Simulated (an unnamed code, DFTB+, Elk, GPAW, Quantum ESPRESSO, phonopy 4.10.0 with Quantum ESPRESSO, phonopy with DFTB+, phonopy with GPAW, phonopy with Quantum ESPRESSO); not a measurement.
# CaBe3 (Fm-3m): zone-centre modes from displaced atoms

Aim: the zone-centre modes of CaBe3 (Fm-3m) from the forces on displaced atoms, in more than one program.

Program: Quantum ESPRESSO 7.5. Level of theory: DFT PBE, plane waves, GBRV ultrasoft pseudopotentials (first level). Results are calculated unless marked as measured.

The structure was built from a prototype and need not be the compound's stable phase.

### 1. Starting point

Symmetry: Fm-3m, No. 225, cubic system. Conventional cell: a = 6.328 Å, b = 6.328 Å, c = 6.328 Å, α = 90.00°, β = 90.00°, γ = 90.00°. Ca has 8 Be at 2.74 Å nearest. Nearest to Be lie 8 Be at 2.74 Å. Be has 4 Ca at 2.74 Å and 4 Be at 2.74 Å nearest. Farther neighbours are not listed.

### 2. A probe with smearing

A cheap run with smearing and empty bands tells whether the crystal has a gap, which sets the smearing width and the k meshes later on.

This step: DFT PBE, scalar-relativistic, plane waves, PAW; PAW set soft_1 (unnamed code).

Contents of input.yaml:

```yaml
crystal:
  lattice:
    - [-3.16418396, 0.0, 3.16418396]
    - [0.0, 3.16418396, 3.16418396]
    - [-3.16418396, 3.16418396, 0.0]
  atoms:
    - { symbol: Ca, position: [0.0, 0.0, 0.0] }
    - { symbol: Be, position: [0.5, 0.5, 0.5] }
    - { symbol: Be, position: [0.75, 0.75, 0.75] }
    - { symbol: Be, position: [0.25, 0.25, 0.25] }
kpoints:
  mp_grid: { grid: [6, 6, 6] }
hamiltonian:
  xc: pbe
  pseudopotentials: { kind: paw, paw: { folder: soft_1 } }
scf:
  occupations: { method: gaussian, width: 0.1 }
output:
  forces: true
  stress: true
  eigenvalues: true
```

Started as:

```bash
$ dft run input.yaml --threads 2 --pin off --max-ram 5120MiB --backend cpu --events-out ev --progress --plain --runs-dir out
```

Numbers of over 12 decimals in the logs are rounded to 6 here.

Log:

```text
Engine: dft, x86_64-unknown-linux-gnu
Pseudopotentials: kind: paw
Pseudopotential: Ca, paw, valence charge 10, recommended cutoff 420 eV (normal), soft_1/Ca.paw
Pseudopotential: Be, paw, valence charge 2, recommended cutoff 420 eV (normal), soft_1/Be.paw
Functional definition: PBE
  parameter kappa = 0.804
  parameter beta = 0.066725
  exchange = pbe_x(kappa = kappa, mu = beta*pi^2/3)
  correlation = pbe_c(beta = beta)
Crystal: 4 atoms, lattice volume = 63.360 Å³
Basis set: ecut = 420 eV, 1243 PW (Γ), exchange–correlation on 60×60×60 points (8 copies of the dense FFT grid, shifted against one another)
Bands: 12, of which v1, the nominal top of the filled ones, is band 8 counted from 1 (7 counted from 0)
Symmetry: 48 space group operations
Space group: Fm-3m (ITA 225), of the structure as read, at distance tolerance 4.0e-5 Å
k-points: 16 of 216
Non-local potential: Ca, projectors of the file, l = 0: 3, l = 1: 2, l = 2: 2
[...]
E_smearing   = -0.009642  (= −TS)
  E_closure    = -0.000000  (closes the sum)
  Σ components = -2092.842205   (vs F -2092.842205, Δ=0.00e0)
--- Forces (eV/Å), atoms counted from 1 ---
  atom   1  Ca     0.00000000     0.00000000    -0.00000000
  atom   2  Be    -0.00000000    -0.00000000     0.00000000
  atom   3  Be    -0.00000000     0.00000000     0.00000000
  atom   4  Be    -0.00000000     0.00000000    -0.00000000
  max |Σ_I F_I| component: 6.36e-18 eV/Å
--- Stress (GPa, compression-positive) ---
       -6.672252       0.000000      -0.000000
        0.000000      -6.672252       0.000000
        0.000000      -0.000000      -6.672252
  P = ⅓ Tr σ = -6.6723 GPa (-66.723 kbar)
--- Band table (eV; the first three rows and the last of 16) ---
  k-point 0: bands = [... 4 lower, -1.2353, 5.4749, 5.4749, 5.4749, 7.9078, 7.9078, 7.9078, 8.6598]
  k-point 1: bands = [... 4 lower, -0.9363, 4.4422, 5.4597, 5.4597, 7.4073, 7.4073, 7.9725, 9.5819]
  k-point 2: bands = [... 4 lower, -0.0813, 2.7894, 5.2460, 5.2460, 7.5105, 7.5105, 7.8894, 9.1629]
  k-point 15: bands = [... 4 lower, 2.0074, 2.3204, 3.0374, 3.7718, 6.2245, 8.2827, 9.0714, 9.3507]
[key lines of the parts left out:]
SCF converged after 6 iterations
Free energy (F): -2092.842205 eV
Fermi energy:    5.402938 eV
```

It took 0.47 s on 2 threads of Intel Xeon Platinum 8375C at 2.90GHz (Ice Lake), shared host; peak memory 0.31 GiB; 0.81 s of CPU time.

Numbers from this step:

```
pressure          : -6.672 GPa
volume per atom   : 15.84 Å³
gap on the k-mesh : 0 eV
```

No gap opens on this mesh, so smearing is kept; the start stands at -6.7 GPa.

### 3. Relaxing the cell, Quantum ESPRESSO PBE

A level has its own equilibrium cell, which is sought here; levels that aren't relaxed below take the first one's cell. Plane waves with GBRV ultrasoft potentials: the basis doesn't move with the atoms and converges with the cutoff.

This step: DFT PBE, plane waves, GBRV ultrasoft pseudopotentials (Quantum ESPRESSO 7.5).

Contents of relax.py:

```python
import os
import numpy as np
from ase.io import read, write
from ase.calculators.espresso import Espresso, EspressoProfile
from ase.constraints import FixSymmetry
from ase.optimize import BFGS
from ase.filters import FrechetCellFilter

def calculator(label):
    return Espresso(profile=EspressoProfile(command='mpirun -n 2 pw.x -nk 2', pseudo_dir=os.path.abspath('pseudo')), directory=label,
                    pseudopotentials={'Ca': 'Ca.upf', 'Be': 'Be.upf'}, kpts=(12, 12, 12),
                    input_data=dict(ecutwfc=61.0, ecutrho=366.0, occupations='smearing', smearing='fd', degauss=0.00735, conv_thr=1e-10,
                                    mixing_beta=0.7, electron_maxstep=200, tprnfor=True, tstress=True))

atoms = read('POSCAR')
atoms.set_constraint(FixSymmetry(atoms, symprec=1e-3))
atoms.calc = calculator('relax')
opt = BFGS(FrechetCellFilter(atoms), trajectory='relax.traj')
if not opt.run(fmax=0.002, steps=80):
    raise RuntimeError('relaxation not converged')
print('cell', atoms.cell.cellpar().round(4), 'volume per atom', round(atoms.get_volume() / len(atoms), 4))
```

Contents of POSCAR:

```
Ca Be
 1.0000000000000000
    -3.1641839599999999    0.0000000000000000    3.1641839599999999
     0.0000000000000000    3.1641839599999999    3.1641839599999999
    -3.1641839599999999    3.1641839599999999    0.0000000000000000
 Ca  Be 
   1   3
Direct
 -0.0000000000000000  0.0000000000000000 -0.0000000000000000
  0.5000000000000000  0.5000000000000000  0.5000000000000000
  0.7500000000000001  0.7500000000000001  0.7500000000000001
  0.2500000000000000  0.2500000000000000  0.2500000000000000
```

Started as:

```bash
$ python relax.py
```

Log:

```text
[clock times left out]
Step          Energy          fmax
BFGS:    0    -2170.063785        0.659102
BFGS:    1    -2170.081954        0.627704
BFGS:    2    -2170.242311        0.087252
BFGS:    3    -2170.245013        0.009147
BFGS:    4    -2170.245040        0.000102
cell [ 4.2813  4.2813  4.2813 60.     60.     60.    ] volume per atom 13.8723
```

Step by step:

| step | energy less that of the first step (eV) | volume (Å³) |
| --- | --- | --- |
| 1 | 0.0000 | 63.36 |
| 2 | -0.0182 | 62.91 |
| 3 | -0.1785 | 54.63 |
| 4 | -0.1812 | 55.58 |
| 5 | -0.1813 | 55.49 |

| conventional cell, symmetrised | before | after | change |
| --- | --- | --- | --- |
| a (Å) | 6.328 | 6.055 | -4.3 % |
| b (Å) | 6.328 | 6.055 | -4.3 % |
| c (Å) | 6.328 | 6.055 | -4.3 % |
| volume (Å³/atom) | 15.84 | 13.87 | -12.4 % |

Final coordinates:

```xyz
4
Lattice="-3.0273 0.0000 3.0273 0.0000 3.0273 3.0273 -3.0273 3.0273 0.0000" Properties=species:S:1:pos:R:3 pbc="T T T"
Ca    0.0000    0.0000    0.0000
Be   -3.0273    3.0273    3.0273
Be   -4.5410    4.5410    4.5410
Be   -1.5137    1.5137    1.5137
```

Numbers from this step:

- volume per atom: 13.87 Å³

The cutoff is raised for this step, since the stress converges more slowly than the forces and a low one would shrink the cell.

### 4. Forces on displaced atoms, Quantum ESPRESSO PBE (own cell)

At the zone centre all cells move alike, so single atoms of the unit cell are moved, by 0.02 Å along the few directions that symmetry leaves unlike.

Contents of forces.py:

```python
import os
import numpy as np
from ase.io import read, write
from ase.calculators.espresso import Espresso, EspressoProfile
from glob import glob

def calculator(label):
    return Espresso(profile=EspressoProfile(command='mpirun -n 2 pw.x -nk 2', pseudo_dir=os.path.abspath('pseudo')), directory=label,
                    pseudopotentials={'Ca': 'Ca.upf', 'Be': 'Be.upf'}, kpts=(12, 12, 12),
                    input_data=dict(ecutwfc=45.0, ecutrho=270.0, occupations='smearing', smearing='fd', degauss=0.00735, conv_thr=1e-10,
                                    mixing_beta=0.7, electron_maxstep=200, tprnfor=True, tstress=False))

forces = []
for name in sorted(glob('POSCAR-*')):
    atoms = read(name, format='vasp')
    atoms.calc = calculator(name.replace('POSCAR', 'disp'))
    forces.append(atoms.get_forces())
    print(name, 'energy', round(atoms.get_potential_energy(), 6), 'eV  largest force', round(float(abs(forces[-1]).max()), 5), 'eV/A', flush=True)
np.save('forces.npy', np.array(forces))
```

Contents of POSCAR:

```
Ca Be
 1.0000000000000000
    -3.0273252000000008    0.0000000000000000    3.0273252000000008
     0.0000000000000000    3.0273252000000013    3.0273252000000008
    -3.0273252000000008    3.0273252000000008    0.0000000000000000
 Ca  Be 
   1   3
Direct
 -0.0000000000000000  0.0000000000000000 -0.0000000000000000
  0.5000000000000000  0.4999999999999999  0.5000000000000000
  0.7500000000000001  0.7500000000000000  0.7500000000000001
  0.2500000000000000  0.2500000000000000  0.2500000000000000
```

Contents of displace.py:

```python
import phonopy
from phonopy.interface.calculator import read_crystal_structure, write_supercells_with_displacements

cell, info = read_crystal_structure('POSCAR', interface_mode='vasp')
ph = phonopy.Phonopy(cell, supercell_matrix=[1, 1, 1], primitive_matrix='P')
ph.generate_displacements(distance=0.02)
write_supercells_with_displacements('vasp', ph.supercell, ph.supercells_with_displacements)
ph.save('phonopy_disp.yaml')
print(len(ph.supercells_with_displacements), 'displaced supercells of', len(ph.supercell), 'atoms')
```

Started as:

```bash
$ python displace.py
$ python forces.py
```

Log:

```text
POSCAR-001 energy -2170.241286 eV  largest force 0.15509 eV/A
POSCAR-002 energy -2170.243089 eV  largest force 0.02812 eV/A
POSCAR-003 energy -2170.24283 eV  largest force 0.06346 eV/A
```

The largest force components lie between 0.028 and 0.16 eV/Å. The forces are taken at 45 Ry, well under the cutoff of the relaxation, so they carry a larger basis error.

### 5. Force constants by phonopy, Quantum ESPRESSO PBE (own cell)

Forces over shifts give the constants, symmetry fills in the rest, and the drift of the forces is removed so that the acoustic modes vanish at Γ.

Contents of phonons.py:

```python
import numpy as np
import phonopy

ph = phonopy.load('phonopy_disp.yaml', produce_fc=False, is_nac=False)
f = np.load('forces.npy')
ph.forces = f - f.mean(axis=1, keepdims=True)
ph.produce_force_constants()
ph.symmetrize_force_constants()
ph.run_qpoints([[0, 0, 0]])
print('THz', np.round(ph.qpoints.frequencies[0], 3))
ph.set_irreps([0, 0, 0], degeneracy_tolerance=0.05)
ph.show_irreps()
```

Started as:

```bash
$ python phonons.py
```

Log:

```text
THz [-0.    -0.     0.     7.404  7.404  7.404  7.691  7.691  7.691 13.49
 13.49  13.49 ]

-------------------------------
  Irreducible representations
-------------------------------
q-point: [0. 0. 0.]
Point group: m-3m
Point group at q-point: m-3m

Original rotation matrices:

     1         2         3         4         5         6
 --------  --------  --------  --------  --------  --------
  1  0  0  -1  0  0   1  1  1  -1 -1 -1   0  1  0   0 -1  0
  0  1  0   0 -1  0   0  0 -1   0  0  1   1  0  0  -1  0  0
  0  0  1   0  0 -1  -1  0  0   1  0  0  -1 -1 -1   1  1  1

     7         8         9        10        11        12
 --------  --------  --------  --------  --------  --------
  0  0 -1   0  0  1   0  0  1   0  0 -1  -1  0  0   1  0  0
  1  1  1  -1 -1 -1  -1 -1 -1   1  1  1   0 -1  0   0  1  0
  0 -1  0   0  1  0   1  0  0  -1  0  0   1  1  1  -1 -1 -1

    13        14        15        16        17        18
 --------  --------  --------  --------  --------  --------
 -1 -1 -1   1  1  1   0 -1  0   0  1  0   0  0  1   0  0 -1
  0  0  1   0  0 -1  -1  0  0   1  0  0   0  1  0   0 -1  0
  0  1  0   0 -1  0   0  0 -1   0  0  1  -1 -1 -1   1  1  1

    19        20        21        22        23        24
 --------  --------  --------  --------  --------  --------
 -1  0  0   1  0  0  -1 -1 -1   1  1  1   0 -1  0   0  1  0
  0  0 -1   0  0  1   1  0  0  -1  0  0   1  1  1  -1 -1 -1
  0 -1  0   0  1  0   0  0  1   0  0 -1  -1  0  0   1  0  0

    25        26        27        28        29        30
 --------  --------  --------  --------  --------  --------
  1  0  0  -1  0  0   1  1  1  -1 -1 -1   0  1  0   0 -1  0
 -1 -1 -1   1  1  1   0 -1  0   0  1  0   0  0  1   0  0 -1
  0  1  0   0 -1  0   0  0 -1   0  0  1   1  0  0  -1  0  0

    31        32        33        34        35        36
 --------  --------  --------  --------  --------  --------
  0  0 -1   0  0  1  -1 -1 -1   1  1  1   0 -1  0   0  1  0
[...]
37        38        39        40        41        42
 --------  --------  --------  --------  --------  --------
[...]
43        44        45        46        47        48
 --------  --------  --------  --------  --------  --------
[...]
Transformation matrix:

-0.500  0.000 -0.500
 0.000  0.500  0.500
 0.500  0.500  0.000

Rotation matrices after transformation matrix:

     E         i        C4        S4       C4^2       sgh
 --------  --------  --------  --------  --------  --------
[...]
C4        S4       C4^2       sgh       C2        sgd
 --------  --------  --------  --------  --------  --------
[...]
C4^2       sgh       C2        sgd       C3        S6
 --------  --------  --------  --------  --------  --------
[...]
C2        sgd       C3        S6        C4        S4
 --------  --------  --------  --------  --------  --------
[...]
C3        S6        C2        sgd       C3        S6
 --------  --------  --------  --------  --------  --------
[...]
C4        S4        C3        S6        C4        S4
 --------  --------  --------  --------  --------  --------
[...]
0  1  0   0 -1  0   0  0  1   0  0 -1   0  0  1   0  0 -1
  1  0  0  -1  0  0   1  0  0  -1  0  0   0 -1  0   0  1  0

    C3        S6        C2        sgd       C3        S6
 --------  --------  --------  --------  --------  --------
  0 -1  0   0  1  0  -1  0  0   1  0  0   0 -1  0   0  1  0
  0  0  1   0  0 -1   0  0  1   0  0 -1   0  0 -1   0  0  1
 -1  0  0   1  0  0   0  1  0   0 -1  0   1  0  0  -1  0  0

    C2        sgd       C3        S6        C4        S4
 --------  --------  --------  --------  --------  --------
 -1  0  0   1  0  0   0  1  0   0 -1  0   1  0  0  -1  0  0
  0  0 -1   0  0  1   0  0 -1   0  0  1   0  0 -1   0  0  1
  0 -1  0   0  1  0  -1  0  0   1  0  0   0  1  0   0 -1  0

Character table:

  1 (  -0.000): T1u
    ( 3,   0.0) ( 3, 180.0) ( 1,   0.0) ( 1, 180.0) ( 1, 180.0) ( 1,   0.0)
    ( 1,   0.0) ( 1, 180.0) ( 1, 180.0) ( 1,   0.0) ( 1, 180.0) ( 1,   0.0)
    ( 1, 180.0) ( 1,   0.0) ( 1, 180.0) ( 1,   0.0) ( 0,   0.0) ( 0,   0.0)
    ( 1, 180.0) ( 1,   0.0) ( 0,   0.0) ( 0,   0.0) ( 1,   0.0) ( 1, 180.0)
    ( 0,   0.0) ( 0,   0.0) ( 1, 180.0) ( 1,   0.0) ( 0,   0.0) ( 0,   0.0)
    ( 1,   0.0) ( 1, 180.0) ( 0,   0.0) ( 0,   0.0) ( 1,   0.0) ( 1, 180.0)
    ( 0,   0.0) ( 0,   0.0) ( 1, 180.0) ( 1,   0.0) ( 0,   0.0) ( 0,   0.0)
    ( 1, 180.0) ( 1,   0.0) ( 0,   0.0) ( 0,   0.0) ( 1,   0.0) ( 1, 180.0)

  4 (   7.404): T2g
    ( 3,   0.0) ( 3,   0.0) ( 1, 180.0) ( 1, 180.0) ( 1, 180.0) ( 1, 180.0)
    ( 1, 180.0) ( 1, 180.0) ( 1, 180.0) ( 1, 180.0) ( 1,   0.0) ( 1,   0.0)
    ( 1, 180.0) ( 1, 180.0) ( 1,   0.0) ( 1,   0.0) ( 0,   0.0) ( 0,   0.0)
    ( 1,   0.0) ( 1,   0.0) ( 0,   0.0) ( 0,   0.0) ( 1, 180.0) ( 1, 180.0)
    ( 0,   0.0) ( 0,   0.0) ( 1,   0.0) ( 1,   0.0) ( 0,   0.0) ( 0,   0.0)
    ( 1, 180.0) ( 1, 180.0) ( 0,   0.0) ( 0,   0.0) ( 1, 180.0) ( 1, 180.0)
    ( 0,   0.0) ( 0,   0.0) ( 1,   0.0) ( 1,   0.0) ( 0,   0.0) ( 0,   0.0)
    ( 1,   0.0) ( 1,   0.0) ( 0,   0.0) ( 0,   0.0) ( 1, 180.0) ( 1, 180.0)

  7 (   7.691): T1u
[...]
10 (  13.490): T1u
    ( 3,   0.0) ( 3, 180.0) ( 1,   0.0) ( 1, 180.0) ( 1, 180.0) ( 1,   0.0)
    ( 1,   0.0) ( 1, 180.0) ( 1, 180.0) ( 1,   0.0) ( 1, 180.0) ( 1,   0.0)
    ( 1, 180.0) ( 1,   0.0) ( 1, 180.0) ( 1,   0.0) ( 0,   0.0) ( 0,   0.0)
    ( 1, 180.0) ( 1,   0.0) ( 0,   0.0) ( 0,   0.0) ( 1,   0.0) ( 1, 180.0)
    ( 0,   0.0) ( 0,   0.0) ( 1, 180.0) ( 1,   0.0) ( 0,   0.0) ( 0,   0.0)
    ( 1,   0.0) ( 1, 180.0) ( 0,   0.0) ( 0,   0.0) ( 1,   0.0) ( 1, 180.0)
    ( 0,   0.0) ( 0,   0.0) ( 1, 180.0) ( 1,   0.0) ( 0,   0.0) ( 0,   0.0)
    ( 1, 180.0) ( 1,   0.0) ( 0,   0.0) ( 0,   0.0) ( 1,   0.0) ( 1, 180.0)
```

Numbers from this step:

```
highest optical zone-centre mode (no LO-TO term) : 450.0 cm⁻¹
lowest optical zone-centre mode                  : 247.0 cm⁻¹
```

No LO-TO term; unit eigenvectors of the mass-weighted matrix. The modes at Γ (shares of kinetic energy by element, %):

| mode | frequency (cm⁻¹) | symmetry | Ca % | Be % |
| --- | --- | --- | --- | --- |
| 1 | 0.0 | T1u | 60 | 40 |
| 2 | 0.0 | T1u | 60 | 40 |
| 3 | 0.0 | T1u | 60 | 40 |
| 4 | 247.0 | T2g | 0 | 100 |
| 5 | 247.0 | T2g | 0 | 100 |
| 6 | 247.0 | T2g | 0 | 100 |
| 7 | 256.6 | T1u | 5 | 95 |
| 8 | 256.6 | T1u | 5 | 95 |
| 9 | 256.6 | T1u | 5 | 95 |
| 10 | 450.0 | T1u | 35 | 65 |
| 11 | 450.0 | T1u | 35 | 65 |
| 12 | 450.0 | T1u | 35 | 65 |

Displacements in mode 6 (247.0 cm⁻¹), the largest set to 1:
```
Ca1  0.00  0.00  0.00
Be2  0.00  0.00  0.00
Be3 -0.60  0.00 -1.00
Be4  0.60  0.00  1.00
```

Displacements in mode 11 (450.0 cm⁻¹), the largest set to 1:
```
Ca1  0.50  0.00  0.00
Be2 -0.22  0.00  0.00
Be3 -1.00  0.00  0.00
Be4 -1.00  0.00  0.00
```

The lowest optical mode at Γ lies at 247 cm⁻¹.

### 6. Forces on displaced atoms, GPAW PBE

Plane waves don't move with the atoms and converge with the cutoff; the PAW setups add fixed atomic parts.

This step: DFT PBE, scalar-relativistic, plane waves, GPAW PAW setups (GPAW 26.7.0).

Contents of forces.py:

```python
import os
import numpy as np
from ase.io import read, write
from gpaw import GPAW, PW, FermiDirac
from glob import glob
from ase.parallel import parprint, world

def calculator(label):
    return GPAW(mode=PW(650), xc='PBE', kpts={'size': (12, 12, 12), 'gamma': True}, occupations=FermiDirac(0.1),
                convergence={'forces': 1e-4, 'density': 1e-7}, maxiter=200, txt=label + '.txt')

forces = []
for name in sorted(glob('POSCAR-*')):
    atoms = read(name, format='vasp')
    atoms.calc = calculator(name.replace('POSCAR', 'disp'))
    forces.append(atoms.get_forces())
    parprint(name, 'energy', round(atoms.get_potential_energy(), 6), 'eV  largest force', round(float(abs(forces[-1]).max()), 5), 'eV/A', flush=True)
if world.rank == 0:
    np.save('forces.npy', np.array(forces))
```

POSCAR is that of step 4.

displace.py is that of step 4.

Started as:

```bash
$ python displace.py
$ mpirun -n 2 gpaw python forces.py
```

Log:

```text
POSCAR-001 energy -11.011259 eV  largest force 0.15585 eV/A
POSCAR-002 energy -11.013066 eV  largest force 0.02848 eV/A
POSCAR-003 energy -11.012804 eV  largest force 0.06368 eV/A
```

Worked out from the results:

```
net force left over, by displaced cell : 0, 0, 0 eV/Å
```

The largest force components lie between 0.028 and 0.16 eV/Å.

[end of part 1 of 2]

[Host names and launcher messages were left out of these logs when they were recorded.]

[Logs are printed without paths, hosts, clocks, repeated set-up lines and the standing remarks that a program may print on its own settings, such as how far it seeks lower states.]

[Hosts, paths, dates, database ids (printed as entryN), source tags and the programs' standing remarks are cut or masked in the printed files.]
